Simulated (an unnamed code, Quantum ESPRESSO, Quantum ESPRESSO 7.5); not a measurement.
## From contact to tunnelling: vacuum gaps between two Cu(111) faces

Wanted: T at the Fermi level along a series, and its decay constant, for vacuum gaps between two Cu(111) faces.

Method: plane-wave DFT, PBE, PseudoDojo norm-conserving pseudopotentials (cross-check by the unnamed code with PAW datasets), in Quantum ESPRESSO 7.5.

In doubt: a PseudoDojo file used here is known to give poor structures and forces, which bears on pressures, cells, forces and phonons.

### 1. The starting structure

The cell holds 12 atoms: 12 Cu. Its edges and angles: a = 2.574 Å, b = 2.574 Å, c = 27.617 Å, α = 90.0°, β = 90.0°, γ = 60.0°. It derives from Cu. Regions: left lead, 6 atoms (6 Cu); right lead, 6 atoms (6 Cu). The structure is stacked along c, and the current runs across the ab planes.

### 2. Ground state, 4.5 Å

One periodic cell holds a stretch of lead, the junction and more lead; the atoms stay as built.

Contents of j0.scf.in:

```
&control
  prefix = 'j0.scf'
  outdir = './out'
  pseudo_dir = './pseudo'
  calculation = 'scf'
  tprnfor = .true.
/
&system
  ibrav = 0
  nat = 12
  ntyp = 1
  ecutwfc = 84
  ecutrho = 336
  occupations = 'smearing'
  smearing = 'mv'
  degauss = 0.01
/
&electrons
  conv_thr = 1e-07
  mixing_beta = 0.25
  electron_maxstep = 120
  mixing_mode = 'local-TF'
/
ATOMIC_SPECIES
  Cu  63.5460  Cu.dojo-sr-pbe-0.4.1-standard.upf
CELL_PARAMETERS angstrom
  2.57386868351903 0.00000000000000 0.00000000000000
  1.28693434175952 2.22903566593269 0.00000000000000
  0.00000000000000 0.00000000000000 27.61710477835262
ATOMIC_POSITIONS crystal
  Cu  0.000000000000 0.000000000000 0.000000000000
  Cu  0.333333333000 0.333333333000 0.076096136677
  Cu  0.666666667000 0.666666667000 0.152192273355
  Cu  0.000000000000 0.000000000000 0.228288410032
  Cu  0.333333333000 0.333333333000 0.304384546710
  Cu  0.666666667000 0.666666667000 0.380480683387
  Cu  0.000000000000 0.000000000000 0.543423179935
  Cu  0.333333333000 0.333333333000 0.619519316613
  Cu  0.666666667000 0.666666667000 0.695615453290
  Cu  0.000000000000 0.000000000000 0.771711589968
  Cu  0.333333333000 0.333333333000 0.847807726645
  Cu  0.666666667000 0.666666667000 0.923903863323
K_POINTS automatic
  11 11 1 0 0 0
```

Launch:

```bash
> OMP_NUM_THREADS=1 mpirun -n 4 pw.x -nk 4 -in j0.scf.in > j0.scf.out
```

What it wrote:

```text
Program PWSCF v.7.5 starts
[citation notice left out]

     Parallel version (MPI & OpenMP), running on       4 processor cores
     Number of MPI processes:                 4
     Threads/MPI process:                     1

     MPI processes distributed on     1 nodes
[...]
Current dimensions of program PWSCF are:
     Max number of different atomic species (ntypx) = 10
     Max number of k-points (npk) =  40000
     Max angular momentum in pseudopotentials (lmaxx) =  4
     Message from routine setup:
     using ibrav=0 with symmetry is DISCOURAGED, use correct ibrav instead

     K-points division:     npool     =       4
     Subspace diagonalization in iterative solution of the eigenvalue problem:
     a serial algorithm will be used

     G-vector sticks info
     --------------------
     sticks:   dense  smooth     PW     G-vecs:    dense   smooth      PW
     Sum         559     559    163               111203   111203   18691

     Using Slab Decomposition

     bravais-lattice index     =            0
     lattice parameter (alat)  =       4.8639  a.u.
     unit-cell volume          =    1069.2473 (a.u.)^3
     number of atoms/cell      =           12
     number of atomic types    =            1
     number of electrons       =       228.00
     number of Kohn-Sham states=          137
     kinetic-energy cutoff     =      84.0000  Ry
     charge density cutoff     =     336.0000  Ry
     scf convergence threshold =      1.0E-07
     mixing beta               =       0.2500
     number of iterations used =            8  local-TF  mixing
     Exchange-correlation= PBE
                           (   1   4   3   4   0   0   0)

     celldm(1)=   4.863907  celldm(2)=   0.000000  celldm(3)=   0.000000
     celldm(4)=   0.000000  celldm(5)=   0.000000  celldm(6)=   0.000000

     crystal axes: (cart. coord. in units of alat)
               a(1) = (   1.000000   0.000000   0.000000 )
               a(2) = (   0.500000   0.866025   0.000000 )
               a(3) = (   0.000000   0.000000  10.729803 )

     reciprocal axes: (cart. coord. in units 2 pi/alat)
               b(1) = (  1.000000 -0.577350  0.000000 )
               b(2) = (  0.000000  1.154701  0.000000 )
               b(3) = (  0.000000  0.000000  0.093198 )

     PseudoPot. # 1 for Cu read from file:
     ./pseudo/Cu.dojo-sr-pbe-0.4.1-standard.upf
     Pseudo is Norm-conserving + core correction, Zval = 19.0
     Generated using ONCVPSP code by D. R. Hamann
     Using radial grid of 1492 points,  6 beta functions with:
                l(1) =   0
                l(2) =   0
                l(3) =   1
                l(4) =   1
                l(5) =   2
                l(6) =   2

     atomic species   valence    mass     pseudopotential
     Cu               19.00    63.54600     Cu( 1.00)

      6 Sym. Ops. (no inversion) found

   Cartesian axes

     site n.     atom                  positions (alat units)
         1        Cu     tau(   1) = (   0.0000000   0.0000000   0.0000000  )
         2        Cu     tau(   2) = (   0.5000000   0.2886751   0.8164966  )
         3        Cu     tau(   3) = (   1.0000000   0.5773503   1.6329932  )
         4        Cu     tau(   4) = (   0.0000000   0.0000000   2.4494897  )
         5        Cu     tau(   5) = (   0.5000000   0.2886751   3.2659863  )
         6        Cu     tau(   6) = (   1.0000000   0.5773503   4.0824829  )
         7        Cu     tau(   7) = (   0.0000000   0.0000000   5.8308238  )
         8        Cu     tau(   8) = (   0.5000000   0.2886751   6.6473204  )
         9        Cu     tau(   9) = (   1.0000000   0.5773503   7.4638170  )
        10        Cu     tau(  10) = (   0.0000000   0.0000000   8.2803136  )
        11        Cu     tau(  11) = (   0.5000000   0.2886751   9.0968102  )
        12        Cu     tau(  12) = (   1.0000000   0.5773503   9.9133068  )

     number of k points=    16  Marzari-Vanderbilt smearing, width (Ry)=  0.0100
                       cart. coord. in units 2pi/alat
        k(    1) = (   0.0000000   0.0000000   0.0000000), wk =   0.0165289
        k(    2) = (   0.0000000   0.1049728   0.0000000), wk =   0.0991736
        k(    3) = (   0.0000000   0.2099456   0.0000000), wk =   0.0991736
        k(    4) = (   0.0000000   0.3149183   0.0000000), wk =   0.0991736
        k(    5) = (   0.0000000   0.4198911   0.0000000), wk =   0.0991736
        k(    6) = (   0.0000000   0.5248639   0.0000000), wk =   0.0991736
        k(    7) = (   0.0909091   0.1574592   0.0000000), wk =   0.0991736
        k(    8) = (   0.0909091   0.2624319   0.0000000), wk =   0.1983471
        k(    9) = (   0.0909091   0.3674047   0.0000000), wk =   0.1983471
        k(   10) = (   0.0909091   0.4723775   0.0000000), wk =   0.1983471
[...]
k(   16) = (   0.2727273  -0.5773503   0.0000000), wk =   0.0991736

     Dense  grid:   111203 G-vectors     FFT dimensions: (  30,  30, 320)

     Estimated max dynamical RAM per process >     378.72 MB

     Estimated total dynamical RAM >       1.40 GB

     Initial potential from superposition of free atoms

     starting charge     227.9962, renormalised to     228.0000
     Starting wfcs are  120 randomized atomic wfcs +   17 random wfcs

     total cpu time spent up to now is        5.1 secs

     per-process dynamical memory:   245.8 Mb

     Self-consistent Calculation

     iteration #  1     ecut=    84.00 Ry     beta= 0.25
     Davidson diagonalization with overlap
     ethr =  1.00E-02,  avg # of iterations =  3.1

     total cpu time spent up to now is       22.2 secs

     total energy              =   -4550.68430288 Ry
     estimated scf accuracy    <       2.99004355 Ry

     iteration #  2     ecut=    84.00 Ry     beta= 0.25
[...]
total energy              =   -4550.33675852 Ry
     estimated scf accuracy    <       1.10924555 Ry

     iteration #  3     ecut=    84.00 Ry     beta= 0.25
[...]
total energy              =   -4550.52635811 Ry
     estimated scf accuracy    <       0.05521217 Ry

     iteration #  4     ecut=    84.00 Ry     beta= 0.25
[...]
c_bands:  3 eigenvalues not converged
[...]
total energy              =   -4550.52048015 Ry
     estimated scf accuracy    <       0.04921906 Ry

     iteration #  5     ecut=    84.00 Ry     beta= 0.25
[...]
total energy              =   -4550.52137377 Ry
[...]
12.2234  12.2269  12.2327  12.2517  12.2526  12.2624  12.2645  12.2935
    12.3010  12.3133  12.3221  12.3304  12.3417  12.3607  12.3774  12.3869
    12.4048  12.4798  12.5237  12.5652  12.6298  12.6309  12.7166  12.8343
    12.8394  12.8969  12.9056  12.9608  12.9738  13.0201  13.0257  13.0698
    13.0984  13.1299  13.1322  13.2092  13.2165  13.3170  13.3653  13.4181
    13.4243  13.5030  13.5846  13.5881  13.6428  14.0335  14.3492  15.0645
    15.6499  19.3213  19.9163  21.9658  22.1234  25.0205  25.2570  28.4872
    28.8687  32.2934  32.6488  32.6732  32.8090  33.0697  33.4467  33.8956
    34.3535

          k = 0.0000 0.2099 0.0000 ( 13852 PWs)   bands (ev):

   -97.4765 -97.4763 -97.4749 -97.4738 -97.4706 -97.4679 -97.4668 -97.4654
   -97.4318 -97.4318 -97.1299 -97.1299 -54.9104 -54.9047 -54.8965 -54.8858
   -54.8772 -54.8719 -54.8669 -54.8645 -54.8609 -54.8586 -54.8527 -54.8523
   -54.8515 -54.8514 -54.8490 -54.8487 -54.8470 -54.8436 -54.8413 -54.8367
   -54.8359 -54.8350 -54.8326 -54.8297 -54.8242 -54.8239 -54.8153 -54.8153
   -54.8012 -54.8012 -54.5400 -54.5400 -54.5236 -54.5236 -54.4835 -54.4834
     6.8664   7.0347   7.3108   7.6929   8.1437   8.6831   9.2179   9.7878
    10.2099  10.5194  10.6423  10.6801  11.5181  11.5892  11.6738  11.7030
    11.7353  11.7827  11.8001  11.8693  11.8971  11.9453  11.9602  12.0365
    12.0956  12.1566  12.1859  12.2542  12.3043  12.3134  12.3225  12.3248
    12.3413  12.3757  12.4066  12.4553  12.4702  12.4895  12.4948  12.5356
    12.5479  12.5501  12.5848  12.6330  12.6351  12.6781  12.6990  12.7650
    12.7751  12.8354  12.8391  12.8993  12.9148  12.9883  13.0350  13.0558
    13.1120  13.1413  13.1650  13.2333  13.2768  13.3259  13.4271  13.5155
    13.5619  13.5890  13.5956  13.8294  14.2145  14.8713  15.3560  16.4464
    16.6980  19.7270  20.3673  22.5422  22.7264  25.6683  25.8459  28.3472
    28.4639  28.6775  29.1032  29.1968  29.5127  29.6443  30.1911  30.7787
    31.5844

          k = 0.0000 0.3149 0.0000 ( 13886 PWs)   bands (ev):

   -97.4735 -97.4734 -97.4720 -97.4712 -97.4683 -97.4660 -97.4652 -97.4639
   -97.4295 -97.4295 -97.1276 -97.1276 -54.9046 -54.9010 -54.8985 -54.8953
   -54.8904 -54.8898 -54.8866 -54.8828 -54.8775 -54.8755 -54.8691 -54.8606
   -54.8577 -54.8574 -54.8546 -54.8541 -54.8526 -54.8474 -54.8467 -54.8416
   -54.8400 -54.8396 -54.8375 -54.8369 -54.8366 -54.8330 -54.8224 -54.8223
   -54.8064 -54.8064 -54.5609 -54.5608 -54.5289 -54.5289 -54.4814 -54.4813
     8.0494   8.1985   8.4416   8.7707   9.1498   9.5811   9.9895  10.3851
    10.6888  10.9042  11.0511  11.0786  11.1972  11.2509  11.3284  11.4255
    11.5348  11.6486  11.7048  11.7443  11.7877  11.8542  11.8615  11.9033
    11.9827  12.1093  12.1952  12.2606  12.2974  12.3194  12.3205  12.3593
    12.3739  12.4200  12.4597  12.4842  12.5325  12.5651  12.5735  12.6490
    12.6690  12.7440  12.8006  12.8584  12.9053  12.9155  12.9503  12.9605
    12.9887  12.9980  13.0042  13.0397  13.1008  13.1086  13.1614  13.2140
    13.2537  13.2762  13.3064  13.3353  13.3570  13.4359  13.4914  13.5269
    13.5975  13.6073  13.9066  14.3671  14.9541  15.8331  16.5185  17.9420
    18.1010  20.5439  21.1876  23.3190  23.6303  24.3025  24.7334  24.8669
    25.2357  25.6502  26.2592  26.6645  26.8284  27.1092  27.6763  28.3605
    29.4061

          k = 0.0000 0.4199 0.0000 ( 13908 PWs)   bands (ev):

   -97.4707 -97.4707 -97.4692 -97.4687 -97.4660 -97.4643 -97.4638 -97.4628
   -97.4274 -97.4274 -97.1254 -97.1254 -54.9150 -54.9138 -54.9109 -54.9095
   -54.9059 -54.9045 -54.9008 -54.8964 -54.8843 -54.8786 -54.8719 -54.8651
   -54.8633 -54.8629 -54.8600 -54.8598 -54.8578 -54.8541 -54.8516 -54.8494
   -54.8463 -54.8462 -54.8439 -54.8418 -54.8410 -54.8370 -54.8247 -54.8246
   -54.8113 -54.8112 -54.5800 -54.5799 -54.5338 -54.5338 -54.4794 -54.4793
     9.3695   9.4684   9.6239   9.8117  10.0046  10.1923  10.3664  10.5436
    10.7288  10.9097  10.9511  10.9959  11.0527  11.0888  11.1328  11.2087
    11.3369  11.4718  11.6151  11.7731  11.9263  12.0113  12.0733  12.1289
    12.1669  12.1991  12.2122  12.2280  12.2496  12.2886  12.3144  12.3766
    12.3860  12.4732  12.5124  12.6580  12.6931  12.8132  12.8888  12.9657
    13.0294  13.1019  13.1547  13.2077  13.2833  13.2916  13.2982  13.3159
    13.3405  13.3457  13.3702  13.3769  13.4105  13.4179  13.4245  13.4325
    13.4577  13.5278  13.5289  13.5610  13.5723  13.5963  13.5986  13.6651
    13.6669  13.8895  14.4950  15.1994  15.9922  16.9680  17.8430  19.0137
    19.9171  20.4372  20.7039  21.0649  21.6028  22.0627  22.4315  23.0066
    23.2407  23.5625  24.1683  24.7966  25.0486  25.6586  25.8897  26.5901
    27.6910

          k = 0.0000 0.5249 0.0000 ( 13910 PWs)   bands (ev):

   -97.4691 -97.4691 -97.4673 -97.4670 -97.4646 -97.4634 -97.4631 -97.4624
   -97.4262 -97.4262 -97.1242 -97.1242 -54.9259 -54.9249 -54.9208 -54.9180
   -54.9169 -54.9144 -54.9113 -54.9090 -54.8798 -54.8795 -54.8700 -54.8666
   -54.8661 -54.8648 -54.8632 -54.8617 -54.8608 -54.8589 -54.8545 -54.8536
   -54.8495 -54.8488 -54.8464 -54.8444 -54.8434 -54.8397 -54.8258 -54.8258
   -54.8141 -54.8141 -54.5913 -54.5913 -54.5367 -54.5367 -54.4782 -54.4781
    10.0663  10.1535  10.2893  10.3349  10.3861  10.4372  10.4656  10.5367
    10.6509  10.7922  10.8159  10.8657  10.9375  10.9828  11.0199  11.0962
    11.2271  11.3823  11.5673  11.7751  11.9509  12.0632  12.1169  12.1363
    12.1637  12.1698  12.2100  12.2290  12.3343  12.3698  12.4019  12.4721
    12.6332  12.6568  12.7104  12.8091  12.9595  12.9894  13.0714  13.1663
    13.2686  13.3221  13.4401  13.4409  13.5027  13.5036  13.5080  13.5114
    13.5214  13.5252  13.5354  13.5546  13.5730  13.5847  13.6051  13.6185
    13.6342  13.6545  13.8450  13.8451  13.9535  14.3130  14.6541  14.9141
    15.0948  15.2940  15.6368  16.1720  16.6263  17.0883  17.3000  17.4473
    18.9127  19.1332  19.4394  19.9738  20.2820  20.8466  21.4659  22.0751
    22.2977  22.8593  22.9861  23.6636  24.2740  24.8042  25.1420  25.5791
    26.6281

[...]
the Fermi energy is    15.0830 ev

!    total energy              =   -4550.52210720 Ry
     estimated scf accuracy    <       0.00000002 Ry
     smearing contrib. (-TS)   =       0.00012760 Ry
     internal energy E=F+TS    =   -4550.52223480 Ry

     The total energy is F=E-TS. E is the sum of the following terms:
     one-electron contribution =   -4688.88439168 Ry
     hartree contribution      =    2462.01518318 Ry
     xc contribution           =    -559.61938140 Ry
     ewald contribution        =   -1764.03364490 Ry

     convergence has been achieved in  14 iterations

     Forces acting on atoms (cartesian axes, Ry/au):

     atom    1 type  1   force =     0.00000000    0.00000000    0.00131064
     atom    2 type  1   force =     0.00000000    0.00000000   -0.00127817
     atom    3 type  1   force =     0.00000000    0.00000000    0.00045008
     atom    4 type  1   force =     0.00000000    0.00000000    0.00109488
     atom    5 type  1   force =     0.00000000    0.00000000    0.00471901
     atom    6 type  1   force =     0.00000000    0.00000000   -0.00015508
     atom    7 type  1   force =     0.00000000    0.00000000    0.00019474
     atom    8 type  1   force =     0.00000000    0.00000000   -0.00476078
     atom    9 type  1   force =     0.00000000    0.00000000   -0.00109170
     atom   10 type  1   force =     0.00000000    0.00000000   -0.00042136
     atom   11 type  1   force =     0.00000000    0.00000000    0.00123142
     atom   12 type  1   force =     0.00000000    0.00000000   -0.00129368

     Total force =     0.007369     Total SCF correction =     0.000389

[...]
=------------------------------------------------------------------------------=
   JOB DONE.
=------------------------------------------------------------------------------=
```

The job ended after 3.7 min (4 MPI ranks of Arm Neoverse V2, shared host; peak memory 1.7 GiB).

This step gave:

```
free energy  : -61913.0073 eV
Fermi energy : 15.08 eV
```

The run needed 14 iterations to bring the estimated error under 1e-07 Ry; the largest force on any atom, held or free, is 0.12 eV/Å.

(Part 1 of 4 ends here.)

[Logs are printed without paths, hosts, clocks, repeated set-up lines and the standing remarks that a program may print on its own settings, such as how far it seeks lower states.]

[Hosts, paths, dates, database ids (printed as entryN), source tags and the programs' standing remarks are cut or masked in the printed files.]

[Maps of the electrostatic potential energy from the unnamed code leave out the sawtooth potential of an applied field or a dipole correction, so their vacuum need not be flat; planar profiles and work functions include it.]
